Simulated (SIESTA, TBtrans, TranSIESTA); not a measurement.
# 5 layers of W in Cu(100), on the host's in-plane sites (relaxed at zero bias, lead layers held): electron transport

Aim: how much does the transmission of 5 layers of W in Cu(100), on the host's in-plane sites (relaxed at zero bias, lead layers held) hang on the level of theory, and what does each level cost? The current runs along the third cell vector; the first and last atoms are layers of the leads.

Program: SIESTA 5.4.2, TranSIESTA 5.4.2 and TBtrans 5.4.2. Level of theory: PBE, numerical atomic orbitals (DZP), PseudoDojo norm-conserving files converted to PSML; other levels are named step by step, in the first sound run; inputs show where later runs differ. Results are calculated unless marked as measured.

In doubt: a PseudoDojo file used here is known to give poor structures and forces, which bears on pressures, cells, forces and phonons.

### Step 1. Starting point

The cell holds 18 atoms: 13 Cu and 5 W. Cell: a = 2.574 Å, b = 2.574 Å, c = 35.795 Å, α = 90.0°, β = 90.0°, γ = 90.0°. Regions: left electrode layer, 4 atoms (4 Cu); scattering region, 10 atoms (5 Cu and 5 W); right electrode layer, 4 atoms (4 Cu). The structure's axis is c.

### Step 2. Relaxing the channel

The cell was put together by a script, and a conductance hangs on how the channel binds, so the channel relaxes first, in a cell of fixed length. The input lists the atoms that are held; the electrode layers are among them, since they must match the electrode run.

The input, RELAX.fdf:

```
SystemLabel RELAX
NumberOfAtoms 18
NumberOfSpecies 2
%block ChemicalSpeciesLabel
  1 29 Cu
  2 74 W
%endblock ChemicalSpeciesLabel
LatticeConstant 1.0 Ang
%block LatticeVectors
  2.573869 0.000000 0.000000
  0.000000 2.573869 0.000000
  0.000000 0.000000 35.795246
%endblock LatticeVectors
AtomicCoordinatesFormat Ang
%block AtomicCoordinatesAndAtomicSpecies
  0.000000 0.000000 0.910000 1
  1.286934 1.286934 2.730000 1
  0.000000 0.000000 4.550000 1
  1.286934 1.286934 6.370000 1
  0.000000 0.000000 8.190000 1
  1.286934 1.286934 10.010000 1
  0.000000 0.000000 12.133525 2
  1.286934 1.286934 14.560574 2
  0.000000 0.000000 16.987623 2
  1.286934 1.286934 19.414672 2
  0.000000 0.000000 21.841722 2
  1.286934 1.286934 23.965246 1
  0.000000 0.000000 25.785246 1
  1.286934 1.286934 27.605246 1
  0.000000 0.000000 29.425246 1
  1.286934 1.286934 31.245246 1
  0.000000 0.000000 33.065246 1
  1.286934 1.286934 34.885246 1
%endblock AtomicCoordinatesAndAtomicSpecies
XC.Functional GGA
XC.Authors PBE
PAO.BasisSize DZP
PAO.EnergyShift 0.01 Ry
PAO.SplitNorm 0.15
Mesh.Cutoff 250 Ry
ElectronicTemperature 800 K
Spin non-polarized
MaxSCFIterations 70
SCF.MustConverge true
SCF.DM.Tolerance 0.001
SCF.H.Tolerance 0.01 eV
SCF.Mixer.Method Pulay
SCF.Mixer.Weight 0.05
SCF.Mixer.History 10
WriteMullikenPop 1
%block kgrid.MonkhorstPack
  6 0 0 0.0
  0 6 0 0.0
  0 0 2 0.0
%endblock kgrid.MonkhorstPack
Diag.ParallelOverK true
MD.TypeOfRun Broyden
MD.Steps 16
MD.MaxForceTol 0.08 eV/Ang
MD.MaxDispl 0.15 Ang
Geometry.Must.Converge false
WriteForces true
WriteMDXmol true
%block Geometry.Constraints
  atom [1 -- 4]
  atom [15 -- 18]
%endblock Geometry.Constraints
```

Launch:

```sh
$ OMP_NUM_THREADS=1 mpirun -n 4 siesta RELAX.fdf > relax.out
```

Output:

```text
[set-up: chosen lines alone; mixer, timer, moment and ruler lines and repeats of a warning are left out throughout]
                           *  WELCOME TO SIESTA  *
reinit: Reading from file RELAX.fdf
reinit: System Label: RELAX
Semicore shell(s) with  8 electrons included in the valence for Cu
Semicore shell(s) with  8 electrons included in the valence for W
%block PAO.Basis                 # Define Basis set
# WARNING: This information might be incomplete!
Cu                    5                    # Species label, number of l-shells
 n=3   0   1                         # n, l, Nzeta
   2.152
   1.000
 n=4   0   2                         # n, l, Nzeta
   6.292      4.520
   1.000      1.000
 n=3   1   1                         # n, l, Nzeta
   2.384
   1.000
 n=4   1   1                         # n, l, Nzeta
   6.292
   1.000
 n=3   2   2                         # n, l, Nzeta
   4.057      2.474
   1.000      1.000
W                     5                    # Species label, number of l-shells
 n=5   0   1                         # n, l, Nzeta
   2.777
   1.000
 n=6   0   2                         # n, l, Nzeta
   6.681      4.937
   1.000      1.000
 n=5   1   1                         # n, l, Nzeta
   3.293
   1.000
 n=6   1   1                         # n, l, Nzeta
   6.681
   1.000
 n=5   2   2                         # n, l, Nzeta
   5.647      3.913
   1.000      1.000
%endblock PAO.Basis
siesta: System type = bulk
initatomlists: Number of atoms, orbitals, and projectors:     18   342   394
redata: Spin configuration                          = none
redata: Mesh Cutoff                                 =   250.0000 Ry
redata: Max. number of SCF Iter                     =       70
Total number of electrons:   317.000000
siesta: k-grid: Number of k-points = 46
  [ 1 -- 4 ]
  [ 15 -- 18 ]
                        Begin Broyden opt. move =      0
Attempting to read DM from file... Failed...
InitMesh: MESH = 30 x 30 x 360 = 324000
InitMesh: Mesh cutoff (required, used) =   250.000   279.548 Ry
[...]
iscf     Eharris(eV)        E_KS(eV)     FreeEng(eV)     dDmax    Ef(eV) dHmax(eV)
   scf:    1   -15182.832791   -56674.671322   -56675.271418  3.441682  2.926847**********
   scf:    2  1631387.939093   431221.645220   431221.470279198.535654 -7.036752**********
   scf:    3  -196715.249583   -52015.783968   -52015.928859198.958191  1.730149**********
   scf:    4   -77829.137693   -66671.891414   -66671.989184  5.577211  2.092084**********
   scf:    5   -71118.974329   -68966.748780   -68966.832420  0.653585  1.865659**********
   scf:    6   -47891.267494   -71776.899994   -71777.415241  3.873795  0.768365839.878329
   scf:    7   -43325.780137   -60012.016071   -60012.622174  0.803252  1.014484**********
   scf:    8    30088.247214   -21641.964053   -21642.367937  3.527240  1.852873**********
   scf:    9   -44081.564081   -33202.400473   -33202.855900  2.394158  1.149648**********
   scf:   10   -22910.424782   -28129.735426   -28130.167272  0.481922  1.369070**********
   scf:   11   -47535.209780   -38122.053697   -38122.545748  1.234962  0.893340**********
   scf:   12   -57051.967127   -75627.980850   -75628.054903  3.916356 -0.569833483.493926
[... 75 or more further cycles, with the geometry moves between them ...]
   scf:    2   764497.514111   202678.874278   202678.705570 19.790873  3.548508**********
   scf:    3   -77361.571074   -77367.385846   -77367.503197 19.787487 -1.630043 18.587854
   scf:    4   -77360.372864   -77368.258138   -77368.378890  0.040526 -1.627860 20.172324
   scf:    5   -77371.382732   -77371.529214   -77371.652607  0.016008 -1.629089  2.992069
   scf:    6   -77371.643592   -77371.610660   -77371.735252  0.001752 -1.628127  0.797556
   scf:    7   -77371.612692   -77371.616528   -77371.741753  0.001494 -1.626981  0.218094
   scf:    8   -77371.616857   -77371.617114   -77371.742259  0.000350 -1.626648  0.117159
   scf:    9   -77371.617036   -77371.617139   -77371.742296  0.000470 -1.626139  0.154923
   scf:   10   -77371.617373   -77371.617361   -77371.742663  0.001055 -1.624968  0.029013
   scf:   11   -77371.617161   -77371.617296   -77371.742700  0.000930 -1.623932  0.055492
   scf:   12   -77371.617342   -77371.617343   -77371.742735  0.000166 -1.623796  0.014257
   scf:   13   -77371.617326   -77371.617336   -77371.742738  0.000042 -1.623755  0.004588
SCF Convergence by DM+H criterion
max |DM_out - DM_in|         :     0.0000421855
max |H_out - H_in|      (eV) :     0.0045876200
SCF cycle converged after 13 iterations
[...]
siesta: E_KS(eV) =           -77371.6173
[...]
Max    0.076129    constrained
[...]
outcoor: Relaxed atomic coordinates (Ang):
[...]
siesta: Final energy (eV):
siesta:  Band Struct. =  -11358.481409
siesta:       Kinetic =   33511.932061
siesta:       Hartree =   75222.794081
siesta:         Edftu =       0.000000
siesta:       Eso     =       0.000000
siesta:    Ext. field =       0.000000
siesta:         Exch. =   -9932.483777
siesta:         Corr. =    -567.760235
siesta:     Bulk bias =       0.000000
siesta:   Exch.-corr. =  -10500.244012
siesta:  Ion-electron = -185237.011687
siesta:       Ion-ion =    9630.912221
siesta:       Ekinion =       0.000000
siesta: D3 dispersion =       0.000000
siesta:         Total =  -77371.617336
siesta:         Fermi =      -1.623755
[...]
WARNING: BASIS_ENTHALPY and BASIS_HARRIS_ENTHALPY files are deprecated. They will be removed in future releases.
[...]
Mulliken Atomic Populations:
Atom #   charge [q] valence [e]  Species
     1     0.000748   18.999252  Cu
     2     0.000132   18.999868  Cu
     3    -0.005268   19.005268  Cu
     4    -0.004485   19.004485  Cu
     5     0.014906   18.985094  Cu
     6    -0.090203   19.090203  Cu
     7     0.080012   13.919988  W
     8     0.001439   13.998561  W
     9     0.006581   13.993419  W
    10     0.001633   13.998367  W
    11     0.080630   13.919370  W
    12    -0.090377   19.090377  Cu
    13     0.013570   18.986430  Cu
    14    -0.003844   19.003844  Cu
    15    -0.004701   19.004701  Cu
    16    -0.000080   19.000080  Cu
    17     0.000802   18.999198  Cu
    18    -0.001495   19.001495  Cu
--------------------
 Total    -0.000000
[...]
Job completed
Job completed
```

The job ended after 4.1 min (4 MPI ranks of Arm Neoverse V2, shared host; peak memory 0.99 GiB).

Step by step:

| step | energy less that of the first step (eV) |
| --- | --- |
| 1 | 0.0000 |
| 2 | -0.0039 |
| 3 | -0.0204 |
| 4 | -0.0233 |
| 5 | -0.0303 |

The atoms that moved most (Å):

| atom | dx | dy | dz | length |
| --- | --- | --- | --- | --- |
| Cu6 | 0.000 | 0.000 | 0.115 | 0.115 |
| Cu12 | 0.000 | 0.000 | -0.112 | 0.112 |
| W7 | 0.000 | 0.000 | 0.070 | 0.070 |
| W11 | 0.000 | 0.000 | -0.067 | 0.067 |
| Cu13 | 0.000 | 0.000 | -0.039 | 0.039 |
| Cu5 | 0.000 | 0.000 | 0.038 | 0.038 |
| W10 | 0.000 | 0.000 | -0.037 | 0.037 |
| W8 | 0.000 | 0.000 | 0.034 | 0.034 |

The relaxed structure:

```xyz
18
Lattice="2.5739 0.0000 0.0000 0.0000 2.5739 0.0000 0.0000 0.0000 35.7952" Properties=species:S:1:pos:R:3 pbc="T T T"
Cu    0.0000    0.0000    0.9100
Cu    1.2869    1.2869    2.7300
Cu    0.0000    0.0000    4.5500
Cu    1.2869    1.2869    6.3700
Cu    0.0000    0.0000    8.2276
Cu    1.2869    1.2869   10.1252
W     0.0000    0.0000   12.2040
W     1.2869    1.2869   14.5949
W     0.0000    0.0000   16.9863
W     1.2869    1.2869   19.3777
W     0.0000    0.0000   21.7751
Cu    1.2869    1.2869   23.8532
Cu    0.0000    0.0000   25.7463
Cu    1.2869    1.2869   27.6018
Cu    0.0000    0.0000   29.4252
Cu    1.2869    1.2869   31.2452
Cu    0.0000    0.0000   33.0652
Cu    1.2869    1.2869   34.8852
```

This step gave:

* free energy: -77371.7427 eV
* Fermi energy: -1.624 eV
* orbitals: 342
* largest force component on a free atom: 0.07613 eV/Å
* geometry steps: 6

The path lists 5 of the run's 6 geometries; the energy of the last one is missing from the table. From the first geometry to the last the energy changes by -0.0384 eV.

### Step 3. Bulk run of the lead

This step: PBE, numerical atomic orbitals (DZP), PseudoDojo norm-conserving files converted to PSML; periodic bulk run (SIESTA 5.4.2).

System of this step: principal layer of the lead. The structure is cubic, space group Fm-3m (No. 225). Conventional cell: a = 3.640 Å, b = 3.640 Å, c = 3.640 Å, α = 90.00°, β = 90.00°, γ = 90.00°. Nearest to Cu lie 12 Cu at 2.57 Å.

The half-infinite leads enter through self-energies, which come from the Hamiltonian of one bulk principal layer. This run also gives the lead's Fermi level, to which the junction is matched.

The input, ELEC.fdf:

```
SystemLabel ELEC
NumberOfAtoms 4
NumberOfSpecies 2
%block ChemicalSpeciesLabel
  1 29 Cu
  2 74 W
%endblock ChemicalSpeciesLabel
LatticeConstant 1.0 Ang
%block LatticeVectors
  2.573869 0.000000 0.000000
  0.000000 2.573869 0.000000
  0.000000 0.000000 7.280000
%endblock LatticeVectors
AtomicCoordinatesFormat Ang
%block AtomicCoordinatesAndAtomicSpecies
  0.000000 0.000000 0.910000 1
  1.286934 1.286934 2.730000 1
  0.000000 0.000000 4.550000 1
  1.286934 1.286934 6.370000 1
%endblock AtomicCoordinatesAndAtomicSpecies
XC.Functional GGA
XC.Authors PBE
PAO.BasisSize DZP
PAO.EnergyShift 0.01 Ry
PAO.SplitNorm 0.15
Mesh.Cutoff 300 Ry
ElectronicTemperature 300 K
Spin non-polarized
MaxSCFIterations 200
SCF.MustConverge true
SCF.DM.Tolerance 0.0001
SCF.H.Tolerance 0.001 eV
SCF.Mixer.Method Pulay
SCF.Mixer.Weight 0.05
SCF.Mixer.History 10
WriteMullikenPop 1
%block kgrid.MonkhorstPack
  10 0 0 0.0
  0 10 0 0.0
  0 0 14 0.0
%endblock kgrid.MonkhorstPack
Diag.ParallelOverK true
TS.HS.Save true
TS.DE.Save true
```

Launch:

```sh
$ OMP_NUM_THREADS=1 mpirun -n 4 siesta ELEC.fdf > dzp.lead.out
```

Output:

```text
[set-up: chosen lines alone; mixer, timer, moment and ruler lines and repeats of a warning are left out throughout]
                           *  WELCOME TO SIESTA  *
reinit: Reading from file ELEC.fdf
reinit: System Label: ELEC
Semicore shell(s) with  8 electrons included in the valence for Cu
Semicore shell(s) with  8 electrons included in the valence for W
%block PAO.Basis                 # Define Basis set
# WARNING: This information might be incomplete!
Cu                    5                    # Species label, number of l-shells
 n=3   0   1                         # n, l, Nzeta
   2.152
   1.000
 n=4   0   2                         # n, l, Nzeta
   6.292      4.520
   1.000      1.000
 n=3   1   1                         # n, l, Nzeta
   2.384
   1.000
 n=4   1   1                         # n, l, Nzeta
   6.292
   1.000
 n=3   2   2                         # n, l, Nzeta
   4.057      2.474
   1.000      1.000
W                     5                    # Species label, number of l-shells
 n=5   0   1                         # n, l, Nzeta
   2.777
   1.000
 n=6   0   2                         # n, l, Nzeta
   6.681      4.937
   1.000      1.000
 n=5   1   1                         # n, l, Nzeta
   3.293
   1.000
 n=6   1   1                         # n, l, Nzeta
   6.681
   1.000
 n=5   2   2                         # n, l, Nzeta
   5.647      3.913
   1.000      1.000
%endblock PAO.Basis
siesta: System type = bulk
initatomlists: Number of atoms, orbitals, and projectors:      4    76    72
redata: Spin configuration                          = none
redata: Mesh Cutoff                                 =   300.0000 Ry
redata: Max. number of SCF Iter                     =      200
Total number of electrons:    76.000000
siesta: k-grid: Number of k-points = 760
Attempting to read DM from file... Failed...
InitMesh: MESH = 30 x 30 x 80 = 72000
InitMesh: Mesh cutoff (required, used) =   300.000   333.748 Ry
[...]
iscf     Eharris(eV)        E_KS(eV)     FreeEng(eV)     dDmax    Ef(eV) dHmax(eV)
   scf:    1   -20458.985975   -20577.881684   -20577.889031  1.854233  3.746215 26.729476
   scf:    2   -20609.999254   -20594.457319   -20594.463731  0.359554  2.907721 22.420619
   scf:    3   -20644.184791   -20633.299508   -20633.303288  1.246289 -0.864593  0.222899
   scf:    4   -20633.321980   -20633.315168   -20633.318667  0.021478 -0.843654  0.258541
   scf:    5   -20633.312623   -20633.315397   -20633.318453  0.063152 -1.021908  0.202466
   scf:    6   -20633.315835   -20633.317989   -20633.321315  0.023539 -1.014779  0.039898
   scf:    7   -20633.319214   -20633.318678   -20633.321918  0.012636 -1.051118  0.033907
mix: Pulay -- inversion failed, > SVD [rank/size] 4 / 6
   scf:    8   -20633.318842   -20633.318786   -20633.322004  0.001106 -1.045868  0.001051
   scf:    9   -20633.318790   -20633.318788   -20633.322004  0.000173 -1.046088  0.000132
   scf:   10   -20633.318788   -20633.318788   -20633.322004  0.000010 -1.046105  0.000150
SCF Convergence by DM+H criterion
max |DM_out - DM_in|         :     0.0000101166
max |H_out - H_in|      (eV) :     0.0001496521
SCF cycle converged after 10 iterations
[...]
siesta: E_KS(eV) =           -20633.3188
[...]
Max    0.000013    constrained
[...]
siesta: Final energy (eV):
siesta:  Band Struct. =   -2792.906650
siesta:       Kinetic =    9460.150707
siesta:       Hartree =    6201.591433
siesta:         Edftu =       0.000000
siesta:       Eso     =       0.000000
siesta:    Ext. field =       0.000000
siesta:         Exch. =   -2409.181671
siesta:         Corr. =    -127.742720
siesta:     Bulk bias =       0.000000
siesta:   Exch.-corr. =   -2536.924391
siesta:  Ion-electron =  -22032.935865
siesta:       Ion-ion =  -11725.200672
siesta:       Ekinion =       0.000000
siesta: D3 dispersion =       0.000000
siesta:         Total =  -20633.318788
siesta:         Fermi =      -1.046105
[...]
WARNING: BASIS_ENTHALPY and BASIS_HARRIS_ENTHALPY files are deprecated. They will be removed in future releases.
[...]
Mulliken Atomic Populations:
Atom #   charge [q] valence [e]  Species
     1    -0.000001   19.000001  Cu
     2     0.000001   18.999999  Cu
     3    -0.000001   19.000001  Cu
     4     0.000001   18.999999  Cu
--------------------
 Total     0.000000
[...]
Job completed
Job completed
```

Wall time 11 s (4 MPI ranks); peak memory 0.69 GiB.

Numbers from this step:

| Quantity | Value |
| --- | --- |
| free energy | -20633.3220 eV |
| Fermi energy | -1.046 eV |
| orbitals | 76 |
| largest coupling past the next principal layer | 0 eV |

SIESTA lists orbital radii in bohr. The longest on the lead's atoms, 6.29 bohr, is 3.33 Å, so two such orbitals overlap up to 6.66 Å; the nearest atoms of layers two apart are 9.28 Å apart. The projectors of the pseudopotentials let the Hamiltonian reach a little farther than the overlap.

The open system couples each principal layer to its neighbours alone. The stored Hamiltonian has no element past the next layer.

[end of part 1 of 4]

[Logs are printed without paths, hosts, clocks, repeated set-up lines and the standing remarks that a program may print on its own settings, such as how far it seeks lower states.]

[Hosts, paths, dates, database ids (printed as entryN), source tags and the programs' standing remarks are cut or masked in the printed files.]

[The hand estimate by Mott's formula is printed only where it lies within 25 % of the full integral.]
